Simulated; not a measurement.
# 1 ML Co on Ir(001), 2 substrate layers: parallel and opposed starts

A self-consistent run ends on one state, which hangs on the start. Several orders of 1 ML Co on Ir(001), 2 substrate layers are therefore started and their energies compared.

Calculated with an electronic-structure code; PBE; plane-wave spin-polarised DFT, collinear, PAW, relaxation of atoms; PAW set soft_1.

### 1. Set-up

The cell holds 3 atoms: 2 Ir and 1 Co. Cell: a = 2.709 Å, b = 2.709 Å, c = 17.680 Å, α = 90.0°, β = 90.0°, γ = 90.0°. pseudomorphic film on the measured substrate lattice, hard-sphere layer spacings, unrelaxed, 14 A of vacuum. Vacuum lies along c.

### 2. Coarse relaxation

The free atoms are relaxed at fixed cell.

input.yaml

```yaml
crystal:
  lattice:
    - [2.709068, 0.0, 0.0]
    - [0.0, 2.709068, 0.0]
    - [0.0, 0.0, 17.680274]
  atoms:
    - { symbol: Ir, position: [0.0, 0.0, 0.395921] }
    - { symbol: Ir, position: [0.5, 0.5, 0.504268] }
    - { symbol: Co, position: [0.0, 0.0, 0.604079], spin: 2.0 }
magnetization:
  spin_polarized: true
kpoints:
  mp_grid: { grid: [12, 12, 1] }
hamiltonian:
  xc: pbe
  pseudopotentials: { kind: paw, paw: { folder: soft_1 } }
scf:
  occupations: { method: fermi_dirac, width: 0.15 }
  lower_state_search: "off"
relax:
  adjacent_minimum: "off"
  f_tol: 0.05
  max_steps: 40
```

Launch:

```bash
dft run input.yaml --threads 4 --pin off --max-ram 8192MiB --backend cpu --events-out ev --progress --plain --runs-dir out
```

Numbers of over 12 decimals in the logs are rounded to 6 here.

Output:

```text
band count auto-derived: 33 (N_el = 51.0; filled up to band 26; 32 by the electrons, moments and atoms)
Engine: dft, aarch64-unknown-linux-gnu
Pseudopotentials: kind: paw
Pseudopotential: Ir, paw, valence charge 17, recommended cutoff 420 eV (normal), soft_1/Ir.paw
Pseudopotential: Co, paw, valence charge 17, recommended cutoff 420 eV (normal), soft_1/Co.paw
Functional definition: PBE
  parameter kappa = 0.804
  parameter beta = 0.066725
  exchange = pbe_x(kappa = kappa, mu = beta*pi^2/3)
  correlation = pbe_c(beta = beta)
Crystal: 3 atoms, lattice volume = 129.756 Å³
Basis set: ecut = 420 eV, 2591 PW (Γ), exchange–correlation on 40×40×240 points (8 copies of the dense FFT grid, shifted against one another)
Bands: 33, of which v1, the nominal top of the filled ones, is band 26 counted from 1 (25 counted from 0)
Symmetry: 8 space group operations
Space group: P4mm (ITA 99), of the structure as read, at distance tolerance 5.1e-5 Å
Magnetic group: BNS 99.163 (UNI 823), of the structure as read, at distance tolerance 5.1e-5 Å
k-points: 28 of 144
Non-local potential: Ir, projectors of the file, l = 0: 3, l = 1: 2, l = 2: 2, l = 3: 1
Non-local potential: Co, projectors of the file, l = 0: 3, l = 1: 2, l = 2: 3, l = 3: 1
PAW form: soft (Blöchl's): semilocal exchange-correlation on the pseudo side does not see the compensation charge
PAW one-centre angular grid: Ir, 590 points (default); XC on 64 Gauss nodes
PAW one-centre angular grid: Co, 590 points (default); XC on 64 Gauss nodes
Initial density: superposition of atomic densities (neutral atoms: chi_scale 0, normalization atom)
Starting moments: Σ|m| = 2 μB on 1 of 3 sites
Initial wavefunctions: pseudopotential atomic-orbital guess
Functional: x = pbe(κ = 0.804, μ = 0.219515), c = pbe(β = 0.066725)
SCF iter   1: F=—  HF=-28998.981869 eV  |F-HF|=—  |Δ(HF+E_count)|=         —  Δρ=1.15e-1 (↑3.31e-2 ↓1.15e-1)  dr2=6.04e1  dr2_m=2.36e0  M=0.822 μB ∫|m|=0.948 μB  β_m=0.30  ethr=3.10e-3  ⟨swp⟩=8.5  Hψ=9477  notcnv=0
preconditioner: auto → LDOS  [metal: Δε(μ)=0.014 eV  Ē_g=7.139 eV  σ=0.150 eV  W_gap=0.02  n_scr=16 (ndim 8)  ℏωp=16.9 eV  f_vac=0.586  D(μ)=4.09/eV (n_scr^D=24)]
spin=Collinear: LDOS preconditioning applied to the charge; magnetization (m = ρ↑ − ρ↓) channel mixes plain (no charge-response kernel on spin).
SCF iter   2: F=—  HF=-28998.106046 eV  |F-HF|=—  |Δ(HF+E_count)|=   8.76e-1  Δρ=8.23e-2 (↑3.15e-2 ↓8.23e-2)  dr2=4.31e1  dr2_m=8.73e-1  M=0.887 μB ∫|m|=1.034 μB  β_m=0.30  ethr=3.10e-3  ⟨swp⟩=2.9  Hψ=3189  notcnv=0  defer=4
SCF iter   3: F=—  HF=-28997.320366 eV  |F-HF|=—  |Δ(HF+E_count)|=   7.86e-1  Δρ=1.20e-2 (↑1.20e-2 ↓9.20e-3)  dr2=2.75e0  dr2_m=3.31e-2  M=1.392 μB ∫|m|=1.578 μB  β_m=1.00  ethr=3.10e-3  ⟨swp⟩=3.8  Hψ=4071  notcnv=0  defer=4
SCF iter   4: F=—  HF=-28997.279985 eV  |F-HF|=—  |Δ(HF+E_count)|=   4.04e-2  Δρ=1.60e-2 (↑1.60e-2 ↓1.33e-2)  dr2=1.82e0  dr2_m=6.63e-3  M=1.435 μB ∫|m|=1.689 μB  β_m=1.00  ethr=3.10e-3  ⟨swp⟩=2.6  Hψ=3274  notcnv=0  defer=3
SCF iter   5: F=—  HF=-28997.276899 eV  |F-HF|=—  |Δ(HF+E_count)|=   3.09e-3  Δρ=2.15e-2 (↑5.96e-3 ↓2.15e-2)  dr2=9.72e-1  dr2_m=2.01e-1  M=1.725 μB ∫|m|=2.011 μB  β_m=1.00  ethr=3.10e-3  ⟨swp⟩=2.0  Hψ=2157  notcnv=0  defer=3
SCF iter   6: F=—  HF=-28997.255964 eV  |F-HF|=—  |Δ(HF+E_count)|=   2.09e-2  Δρ=2.47e-3 (↑1.64e-3 ↓2.47e-3)  dr2=1.83e-2  dr2_m=1.00e-3  M=1.747 μB ∫|m|=2.061 μB  β_m=1.00  ethr=1.91e-3  ⟨swp⟩=2.1  Hψ=2441  notcnv=0  defer=3
SCF iter   7: F=—  HF=-28997.299732 eV  |F-HF|=—  |Δ(HF+E_count)|=   4.38e-2  Δρ=1.56e-3 (↑1.56e-3 ↓1.05e-3)  dr2=4.85e-3  dr2_m=8.97e-4  M=1.767 μB ∫|m|=2.097 μB  β_m=1.00  ethr=3.60e-5  ⟨swp⟩=2.0  Hψ=2931  notcnv=0  defer=3
[...]
SCF iter  15: F=—  HF=-28997.353340 eV  |F-HF|=—  |Δ(HF+E_count)|=   4.64e-4  Δρ=1.75e-3 (↑1.67e-3 ↓1.75e-3)  dr2=3.84e-2  dr2_m=1.91e-5  M=1.960 μB ∫|m|=2.345 μB  β_m=0.30  ethr=5.84e-7  ⟨swp⟩=2.4  Hψ=2915  notcnv=0  defer=3
Mixer restart at iter 15: flushing history
spin-set hold released at iteration 15 (site moments' squared step at or under half its running peak, from the soft ceiling on): the magnetisation degrees of freedom join the quasi-Newton model from the next iteration; the mixer history was flushed
SCF iter  16: F=—  HF=-28997.356035 eV  |F-HF|=—  |Δ(HF+E_count)|=   2.70e-3  Δρ=1.93e-3 (↑1.28e-3 ↓1.93e-3)  dr2=3.58e-2  dr2_m=1.77e-4  M=1.967 μB ∫|m|=2.354 μB  β_m=0.46  ethr=5.84e-7  ⟨swp⟩=2.0  Hψ=3348  notcnv=0  defer=3
SCF iter  17: F=—  HF=-28997.357977 eV  |F-HF|=—  |Δ(HF+E_count)|=   1.94e-3  Δρ=1.44e-3 (↑8.27e-4 ↓1.44e-3)  dr2=1.50e-2  dr2_m=1.51e-4  M=1.985 μB ∫|m|=2.379 μB  β_m=0.62  ethr=5.84e-7  ⟨swp⟩=2.7  Hψ=3686  notcnv=0  defer=3
SCF iter  18: F=—  HF=-28997.358074 eV  |F-HF|=—  |Δ(HF+E_count)|=   9.78e-5  Δρ=1.48e-3 (↑4.56e-4 ↓1.48e-3)  dr2=1.38e-3  dr2_m=1.06e-3  M=1.972 μB ∫|m|=2.370 μB  β_m=0.78  ethr=5.84e-7  ⟨swp⟩=2.5  Hψ=3505  notcnv=0  defer=3
SCF iter  19: F=—  HF=-28997.358482 eV  |F-HF|=—  |Δ(HF+E_count)|=   4.07e-4  Δρ=6.77e-4 (↑6.77e-4 ↓4.19e-4)  dr2=1.09e-3  dr2_m=2.45e-5  M=1.972 μB ∫|m|=2.369 μB  β_m=0.66  ethr=5.84e-7  ⟨swp⟩=2.9  Hψ=3767  notcnv=0  defer=3
SCF iter  20: F=—  HF=-28997.358393 eV  |F-HF|=—  |Δ(HF+E_count)|=   8.92e-5  Δρ=1.50e-4 (↑1.34e-4 ↓1.50e-4)  dr2=2.34e-5  dr2_m=1.14e-5  M=1.966 μB ∫|m|=2.362 μB  β_m=0.60  ethr=1.23e-7  ⟨swp⟩=3.9  Hψ=8396  notcnv=0
SCF iter  21: F=-28997.358399 eV  HF=-28997.358397 eV  |F-HF|=2.46e-6  |Δ(HF+E_count)|=   4.11e-6  Δρ=4.52e-5 (↑4.26e-5 ↓4.52e-5)  dr2=1.28e-6  dr2_m=2.01e-6  M=1.965 μB ∫|m|=2.360 μB  ethr=4.59e-8  ⟨swp⟩=4.0  Hψ=5362  notcnv=0
SCF 1 converged in 21 iterations: F = -28997.358399 eV  dr2 = 1.28e-6
[...]
relax step   1: F+E_penalty+E_count = -28997.35839916 eV  Δ(F+E_penalty+E_count) = +0.000e0 eV  max|allowed force component| = 5.620e-1 eV/Å  Δτ_max = 0.0000 Å  (21 SCF iters, dr2 threshold 6.25e-5 eV, accepted)
[...]
relax step   2: F+E_penalty+E_count = -28997.36214255 eV  Δ(F+E_penalty+E_count) = -3.743e-3 eV  max|allowed force component| = 8.863e-1 eV/Å  Δτ_max = 0.0986 Å  (9 SCF iters, dr2 threshold 1.97e-5 eV, accepted)
[...]
relax step   4: F+E_penalty+E_count = -28997.39386529 eV  Δ(F+E_penalty+E_count) = -2.227e-3 eV  max|allowed force component| = 4.162e-2 eV/Å  Δτ_max = 0.0105 Å  (8 SCF iters, dr2 threshold 4.06e-6 eV, accepted)
[...]
relax step   5: F+E_penalty+E_count = -28997.39386535 eV  Δ(F+E_penalty+E_count) = -6.607e-8 eV  max|allowed force component| = 4.174e-2 eV/Å  Δτ_max = 0.0000 Å  (2 SCF iters, accepted)
SCF converged after 2 iterations
Magnetization: 1.8432 μB (26.4216 up, 24.5784 down)
Absolute magnetization: 2.2768 μB (∫|ρ↑−ρ↓|, with the PAW one-centre terms)
Spin contamination: 0.2614 ħ² per cell (⟨S²⟩ above its minimum at these occupations)
Per-site moments (μB) at R_I (Å): [(-0.156387, 1.107231), (0.227082, 1.051354), (1.747147, 1.051354)]
Free energy (F): -28997.393865 eV
Harris-Foulkes:  -28997.393865 eV  (|F-HF|=1.06e-7)
Internal energy: -28997.054837 eV  (E = F + TS)
E sigma→0 (E₀):  -28997.224351 eV
Entropy (-TS):   -0.339028 eV (-113.009 meV/atom)
Fermi energy:    3.745373 eV
--- Per-component energies (eV) ---
  E_band       = -1391.152884
  E_kinetic    = 1367.187097
  E_local      = -52314.317106  (includes V_loc(G=0)·N_el)
  E_nonlocal   = 818.958147
  E_hartree    = 25242.311849
  E_xc         = -548.381683
  E_vxc        = -626.106423  (∫ρ·V_xc dr)
  E_paw        = -20105.345332  (= ΣΔE_a)
  E_vpaw       = -1121.497184  (= ΣTr[D̂ρ^β])
  E_aug_tail   = 0.000692  (compensation charges beyond the density's cutoff)
  E_ewald      = 16542.531499
  E_smearing   = -0.339028  (= −TS)
  E_closure    = -0.000000  (closes the sum)
  Σ components = -28997.393865   (vs F -28997.393865, Δ=0.00e0)
--- Forces (eV/Å), atoms counted from 1 ---
  atom   1  Ir    -0.00000000     0.00000000    -0.00158915
  atom   2  Ir    -0.00000000     0.00000000     0.04174368
  atom   3  Co     0.00000000     0.00000000    -0.04015835
  max |Σ_I F_I| component: 3.82e-6 eV/Å
--- Relaxed structure (5 steps of the walk, 5 accepted, 0 SCFs on fresh bases) ---
  F+E_penalty+E_count = -28997.39386535 eV   max|allowed force component| = 4.174e-2 eV/Å
  atoms:
    - { symbol: Ir, position: [0, 0.0, 0.398827] }
    - { symbol: Ir, position: [0.5, 0.5, 0.505175] }
    - { symbol: Co, position: [0, 0.0, 0.600266] }
```

Wall time 27 s (4 threads of Arm Neoverse V1, shared host); peak memory 0.51 GiB; 1.8 min of CPU time.

The steps of the relaxation:

| step | energy less that of the first step (eV) | largest force component (eV/Å) |
| --- | --- | --- |
| 1 | 0.0000 | 0.5620 |
| 2 | -0.0037 | 0.8863 |
| 3 | -0.0332 | 0.2376 |
| 4 | -0.0355 | 0.0416 |
| 5 | -0.0355 | 0.0417 |

Forces are held to the 8 operations that the run works with; a distortion that breaks them can't arise in this run.

The atoms that moved most (Å):

| atom | dx | dy | dz | length |
| --- | --- | --- | --- | --- |
| Co3 | 0.000 | 0.000 | -0.067 | 0.067 |
| Ir1 | 0.000 | 0.000 | 0.051 | 0.051 |
| Ir2 | 0.000 | 0.000 | 0.016 | 0.016 |

Final coordinates:

```
Ir Co
1.0
     2.70907    0.00000    0.00000
     0.00000    2.70907    0.00000
     0.00000    0.00000   17.68027
Ir Co
2 1
Cartesian
  0.0000 0.0000 7.0514
  1.3545 1.3545 8.9316
  0.0000 0.0000 10.6129
```

The relaxation ends 12 meV an atom lower, with a largest force component of 0.042 eV/Å.

### 3. Relaxing the structure

Starting from the last geometry, the atoms are relaxed further.

input.yaml, the sections that differ from step 2:

```yaml
crystal:
  lattice:
    - [2.709068, 0.0, 0.0]
    - [0.0, 2.709068, 0.0]
    - [0.0, 0.0, 17.680274]
  atoms:
    - { symbol: Ir, position: [0.0, 0.0, 0.39882707] }
    - { symbol: Ir, position: [0.5, 0.5, 0.50517506] }
    - { symbol: Co, position: [0.0, 0.0, 0.60026587], spin: 2.0 }
kpoints:
  mp_grid: { grid: [16, 16, 1] }
relax:
  adjacent_minimum: "off"
  f_tol: 0.01
  max_steps: 60
# magnetization, hamiltonian, scf: as in step 2
```

Output:

```text
[...]
Crystal: 3 atoms, lattice volume = 129.756 Å³
Basis set: ecut = 420 eV, 2591 PW (Γ), exchange–correlation on 40×40×240 points (8 copies of the dense FFT grid, shifted against one another)
Bands: 33, of which v1, the nominal top of the filled ones, is band 26 counted from 1 (25 counted from 0)
Symmetry: 8 space group operations
[...]
k-points: 45 of 256
[...]
Starting moments: Σ|m| = 2 μB on 1 of 3 sites
[...]
SCF iter   1: F=—  HF=-28999.090813 eV  |F-HF|=—  |Δ(HF+E_count)|=         —  Δρ=1.14e-1 (↑3.26e-2 ↓1.14e-1)  dr2=5.94e1  dr2_m=2.36e0  M=0.823 μB ∫|m|=0.968 μB  β_m=0.30  ethr=3.10e-3  ⟨swp⟩=8.7  Hψ=15445  notcnv=0
[...]
SCF iter  22: F=-28997.395654 eV  HF=-28997.395654 eV  |F-HF|=4.14e-8  |Δ(HF+E_count)|=   4.01e-6  Δρ=1.93e-5 (↑8.25e-6 ↓1.93e-5)  dr2=5.07e-7  dr2_m=1.36e-7  M=1.835 μB ∫|m|=2.275 μB  ethr=4.90e-9  ⟨swp⟩=5.0  Hψ=10565  notcnv=0
SCF 1 converged in 22 iterations: F = -28997.395654 eV  dr2 = 5.07e-7
[...]
relax step   1: F+E_penalty+E_count = -28997.39565356 eV  Δ(F+E_penalty+E_count) = +0.000e0 eV  max|allowed force component| = 6.077e-2 eV/Å  Δτ_max = 0.0000 Å  (22 SCF iters, dr2 threshold 2.50e-6 eV, accepted)
[...]
relax step   2: F+E_penalty+E_count = -28997.39579951 eV  Δ(F+E_penalty+E_count) = -1.459e-4 eV  max|allowed force component| = 2.151e-2 eV/Å  Δτ_max = 0.0028 Å  (8 SCF iters, dr2 threshold 2.31e-7 eV, accepted)
[...]
relax step   4: F+E_penalty+E_count = -28997.39583778 eV  Δ(F+E_penalty+E_count) = -1.619e-5 eV  max|allowed force component| = 7.392e-5 eV/Å  Δτ_max = 0.0014 Å  (7 SCF iters, accepted)
SCF converged after 7 iterations
Magnetization: 1.8262 μB (26.4131 up, 24.5869 down)
Absolute magnetization: 2.2697 μB (∫|ρ↑−ρ↓|, with the PAW one-centre terms)
[...]
Per-site moments (μB) at R_I (Å): [(-0.162046, 1.108279), (0.226598, 1.049348), (1.735880, 1.049348)]
Free energy (F): -28997.395838 eV
[...]
Internal energy: -28997.058046 eV  (E = F + TS)
E sigma→0 (E₀):  -28997.226942 eV
Entropy (-TS):   -0.337792 eV (-112.597 meV/atom)
Fermi energy:    3.746817 eV
[...]
--- Forces (eV/Å), atoms counted from 1 ---
  atom   1  Ir    -0.00000000     0.00000000     0.00007686
  atom   2  Ir     0.00000000     0.00000000     0.00002134
  atom   3  Co    -0.00000000     0.00000000    -0.00006178
  max |Σ_I F_I| component: 3.64e-5 eV/Å
--- Relaxed structure (4 steps of the walk, 4 accepted, 0 SCFs on fresh bases) ---
  F+E_penalty+E_count = -28997.39583778 eV   max|allowed force component| = 7.392e-5 eV/Å
  atoms:
    - { symbol: Ir, position: [0, 0.0, 0.398830] }
    - { symbol: Ir, position: [0.5, 0.5, 0.505383] }
    - { symbol: Co, position: [0, 0.0, 0.600056] }
```

Run time: 38 s. Hardware: 4 threads; peak memory 0.59 GiB.

Hardly anything moved in the relaxation; the energy changed by under 0.2 meV an atom.

### 4. Start 1: ferro +

The first start has every moment pointing the same way.

input.yaml, the sections that differ from step 3:

```yaml
crystal:
  lattice:
    - [2.709068, 0.0, 0.0]
    - [0.0, 2.709068, 0.0]
    - [0.0, 0.0, 17.680274]
  atoms:
    - { symbol: Ir, position: [0.0, 0.0, 0.39882957] }
    - { symbol: Ir, position: [0.5, 0.5, 0.50538256] }
    - { symbol: Co, position: [0.0, 0.0, 0.60005587], spin: 2.0 }
checkpoint:
  write: ground.run
  compress: false
  write_wavefunctions: false
  write_every: 100000
# magnetization, kpoints, hamiltonian, scf: as in step 3
# relax: removed
```

Output:

```text
[...]
Crystal: 3 atoms, lattice volume = 129.756 Å³
Basis set: ecut = 420 eV, 2591 PW (Γ)
Bands: 33, of which v1, the nominal top of the filled ones, is band 26 counted from 1 (25 counted from 0)
Symmetry: 8 space group operations
[...]
k-points: 45 of 256
[...]
Starting moments: Σ|m| = 2 μB on 1 of 3 sites
[...]
SCF iter   1: F=—  HF=-28999.092780 eV  |F-HF|=—  |Δ(HF+E_count)|=         —  Δρ=1.14e-1 (↑3.25e-2 ↓1.14e-1)  dr2=5.93e1  dr2_m=2.35e0  M=0.825 μB ∫|m|=0.971 μB  β_m=0.30  ethr=3.10e-3  ⟨swp⟩=8.7  Hψ=15436  notcnv=0
[...]
SCF iter  24: F=-28997.395826 eV  HF=-28997.395826 eV  |F-HF|=6.10e-9  |Δ(HF+E_count)|=   5.97e-8  Δρ=3.15e-6 (↑1.66e-6 ↓3.15e-6)  dr2=9.93e-9  dr2_m=2.34e-9  M=1.826 μB ∫|m|=2.269 μB  ethr=1.58e-10  ⟨swp⟩=1.1  Hψ=7833  notcnv=0
SCF 1 converged in 24 iterations: F = -28997.395826 eV  dr2 = 9.93e-9
[...]
SCF converged after 24 iterations
Magnetization: 1.8262 μB (26.4131 up, 24.5869 down)
Absolute magnetization: 2.2698 μB (∫|ρ↑−ρ↓|, with the PAW one-centre terms)
[...]
Per-site moments (μB) at R_I (Å): [(-0.162067, 1.108279), (0.226590, 1.049348), (1.735939, 1.049348)]
Free energy (F): -28997.395826 eV
[...]
Internal energy: -28997.058026 eV  (E = F + TS)
E sigma→0 (E₀):  -28997.226926 eV
Entropy (-TS):   -0.337800 eV (-112.600 meV/atom)
Fermi energy:    3.746838 eV
[...]
```

Run time: 20 s. Hardware: 4 threads; peak memory 0.55 GiB.

Site moment by atom:

| atom | site moment (μB) |
| --- | --- |
| Ir1 | -0.16 |
| Ir2 | 0.23 |
| Co3 | 1.74 |

The run ends ferromagnetic, with moments up to 1.74 μB.

[end of part 1 of 2]

[Logs and program files are shortened in this print: banners, set-up blocks, solver, clock and traceback lines can be left out without a mark of their own.]

[Logs are printed without paths, hosts, clocks, repeated set-up lines and the standing remarks that a program may print on its own settings, such as how far it seeks lower states.]

[Hosts, paths, dates, database ids (printed as entryN), source tags and the programs' standing remarks are cut or masked in the printed files.]

[Where a cell is said to come from a database of computed structures, the database is the Materials Project.]
